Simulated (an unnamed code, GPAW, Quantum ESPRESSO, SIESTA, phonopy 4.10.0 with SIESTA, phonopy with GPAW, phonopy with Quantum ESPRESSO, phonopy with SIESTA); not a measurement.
# NbTlS3 (Pm-3m): frozen phonons in the unit cell, part 3 of 3

Wanted: relaxed cell and Γ modes of NbTlS3 (Pm-3m), from more than one program.

Quantum ESPRESSO 7.5; DFT LDA, plane waves, GBRV ultrasoft pseudopotentials (first level; the others are named where they enter).

So far, highest optical zone-centre mode (no LO-TO term) (cm⁻¹): step 5 (force constants by phonopy, Quantum ESPRESSO LDA (own cell)) 346; step 8 (from forces to phonons, GPAW LDA (own cell)) 341; step 11 (force constants by phonopy, SIESTA LDA TZP) 366.

The structure was built from a prototype and need not be the compound's stable phase.

### 12. Side by side: Quantum ESPRESSO LDA GBRV ultrasoft 40 (own cell) and SIESTA LDA TZP (continued)

Optical modes, paired by symmetry label. Frequencies side by side, by row:

```
q (reciprocal lattice)  mode  Quantum ESPRESSO LDA GBRV ultrasoft 40 (own cell) (cm⁻¹)  SIESTA LDA TZP (cm⁻¹)
                 0 0 0     4                                                     35.01                  37.97
                 0 0 0     5                                                     35.01                  37.97
                 0 0 0     6                                                     35.01                  37.97
                 0 0 0     7                                                     93.67                  90.79
                 0 0 0     8                                                     93.67                  90.79
                 0 0 0     9                                                     93.67                  90.79
                 0 0 0    10                                                       114                  107.8
                 0 0 0    11                                                       114                  107.8
                 0 0 0    12                                                       114                  107.8
                 0 0 0    13                                                     346.1                  366.1
                 0 0 0    14                                                     346.1                  366.1
                 0 0 0    15                                                     346.1                  366.1
```

The largest difference on the solved modes is 20.0 cm⁻¹, 5.8 % of the first level's highest frequency, on a mode that goes from 346 to 366 cm⁻¹.

### 13. Forces on displaced atoms, GPAW LDA dzp

Atomic orbitals (dzp) on a grid make a smaller and less complete basis than plane waves.

This step: DFT LDA, scalar-relativistic, numerical atomic orbitals (dzp), GPAW PAW setups (GPAW 26.7.0).

forces.py reads:

```python
import os
import numpy as np
from ase.io import read, write
from gpaw import GPAW, FermiDirac
from glob import glob
from ase.parallel import parprint, world

def calculator(label):
    return GPAW(mode='lcao', basis='dzp', h=0.14, xc='LDA', kpts={'size': (8, 8, 8), 'gamma': True},
                occupations=FermiDirac(0.1), convergence={'density': 1e-7}, maxiter=200, txt=label + '.txt')

forces = []
for name in sorted(glob('POSCAR-*')):
    atoms = read(name, format='vasp')
    atoms.calc = calculator(name.replace('POSCAR', 'disp'))
    forces.append(atoms.get_forces())
    parprint(name, 'energy', round(atoms.get_potential_energy(), 6), 'eV  largest force', round(float(abs(forces[-1]).max()), 5), 'eV/A', flush=True)
if world.rank == 0:
    np.save('forces.npy', np.array(forces))
```

POSCAR reads:

```
Tl Nb S 
 1.0000000000000000
     4.7719649000000013    0.0000000000000000    0.0000000000000000
     0.0000000000000000    4.7719649000000013    0.0000000000000000
     0.0000000000000000    0.0000000000000000    4.7719649000000013
 Tl  Nb  S  
   1   1   3
Direct
  0.0000000000000000  0.0000000000000000  0.0000000000000000
  0.5000000000000000  0.5000000000000000  0.5000000000000000
  0.5000000000000000  0.5000000000000000  0.0000000000000000
  0.5000000000000000  0.0000000000000000  0.5000000000000000
  0.0000000000000000  0.5000000000000000  0.5000000000000000
```

displace.py reads:

```python
import phonopy
from phonopy.interface.calculator import read_crystal_structure, write_supercells_with_displacements

cell, info = read_crystal_structure('POSCAR', interface_mode='vasp')
ph = phonopy.Phonopy(cell, supercell_matrix=[1, 1, 1], primitive_matrix='P')
ph.generate_displacements(distance=0.03)
write_supercells_with_displacements('vasp', ph.supercell, ph.supercells_with_displacements)
ph.save('phonopy_disp.yaml')
print(len(ph.supercells_with_displacements), 'displaced supercells of', len(ph.supercell), 'atoms')
```

On the command line:

```bash
> python displace.py
> mpirun -n 4 gpaw python forces.py
```

The program printed:

```text
POSCAR-001 energy -30.411843 eV  largest force 0.019 eV/A
POSCAR-002 energy -30.410482 eV  largest force 0.18707 eV/A
```

The run was cut off at its time limit.

The time allotted to this level ran out, so this level gives no phonons.

### 14. All levels side by side

Results are set side by side.

Optical modes at the zone centre, no LO-TO term. Levels:

```
                                            level  volume (Å³/atom)  highest (cm⁻¹)  median (cm⁻¹)  lowest optical (cm⁻¹)  imaginary modes
Quantum ESPRESSO LDA GBRV ultrasoft 40 (own cell)             21.73           346.1          103.8                     35                0
                          GPAW LDA 600 (own cell)             21.66           341.1          101.7                   33.5                0
                                   SIESTA LDA TZP             21.73           366.1           99.3                     38                0
```

The highest mode spans 341.1 to 366.1 cm⁻¹ over the rows.

### 15. What came out

```yaml
space_group_after_relaxation: Pm-3m
highest_and_lowest_optical_mode_quantum_espresso_lda_gbrv_ultrasoft_40_own_cell: 346 and 35 cm⁻¹
highest_and_lowest_optical_mode_gpaw_lda_600_own_cell: 341 and 34 cm⁻¹
highest_and_lowest_optical_mode_siesta_lda_tzp: 366 and 38 cm⁻¹
highest_optical_zone_centre_mode_no_lo_to_term_first_level: 346.1 cm⁻¹
```

What this shows: With Quantum ESPRESSO LDA the optical modes of NbTlS3 at the zone centre run from 35 to 346 cm⁻¹, so it is stable at Γ. In the first level's cell, SIESTA LDA TZP misses Quantum ESPRESSO LDA GBRV ultrasoft 40 by 3.1 % of its highest frequency (root mean square). Each in its own relaxed cell, GPAW LDA 600 misses Quantum ESPRESSO LDA GBRV ultrasoft 40 by 0.98 % of its highest frequency (root mean square). GPAW LDA 600 (own cell) and SIESTA LDA TZP stand 3.8 % apart by the same measure. No phonons were obtained from GPAW LDA dzp. No row of the table has an imaginary mode at the zone centre; other wavevectors were not solved. These are harmonic frequencies at zero temperature: anharmonic shifts and linewidths and thermal expansion are left out. Spin-orbit coupling is left out, which can matter for the heavy elements here. In a metal the frequencies hang on the k mesh and the smearing, most of all near Kohn anomalies. The unnamed code's run uses PAW files made for PBE under another functional. The structure is a hypothetical one, built on a prototype. The electrons are smeared by 0.1 eV in the forces, which acts like an electron temperature; in a metal or semimetal, modes can move by several per cent with it and with the k mesh.

[Host names and launcher messages were left out of these logs when they were recorded.]

[Logs are printed without paths, hosts, clocks, repeated set-up lines and the standing remarks that a program may print on its own settings, such as how far it seeks lower states.]

[Hosts, paths, dates, database ids (printed as entryN), source tags and the programs' standing remarks are cut or masked in the printed files.]
